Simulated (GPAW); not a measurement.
An input for GPAW 26.7.0 (As (buckled honeycomb monolayer)):

```python
import json
import numpy as np
from gpaw.mpi import world
from gpaw import GPAW

calc = GPAW('gs.gpw').fixed_density(kpts={'size': (12, 12, 1), 'gamma': True},
    parallel={'domain': 1, 'band': 1},
    txt='nscf.txt')
calc.diagonalize_full_hamiltonian(nbands=309)
calc.write('full.gpw', mode='all')
res = {}
kpts = calc.get_ibz_k_points()
res['kpts'] = kpts
res['eigenvalues'] = [calc.get_eigenvalues(kpt=k) for k in range(len(kpts))]
res['n_electrons'] = calc.get_number_of_electrons()

if world.rank == 0:
    with open('result.json', 'w') as f:
        json.dump(res, f, default=lambda x: x.tolist())
```

```sh
mpirun -n 4 gpaw python run.py
```

The stored states that it reads are on a 12×12×1 mesh. The cell holds 2 atoms: 2 As. Its edges and angles: a = 3.517 Å, b = 3.517 Å, c = 12.300 Å, α = 90.0°, β = 90.0°, γ = 120.0°. Vacuum lies along c.

**Question.** How long will it take on 4 MPI ranks of Arm Neoverse V1, shared host, and how much memory?

It took 2.4 min; on shared hardware allow 72 s to 4.8 min. Peak host memory was 3.3 GiB.

[Paths, hosts, dates, memory and timing lines, banners, echoed tables and standing remarks are left out of the program output.]

[Logs are printed without paths, hosts, clocks, repeated set-up lines and the standing remarks that a program may print on its own settings, such as how far it seeks lower states.]

[Runs of the session that timed out or met a known fault of the program may be left out.]

[Hosts, paths, dates, database ids (printed as entryN), source tags and the programs' standing remarks are cut or masked in the printed files.]
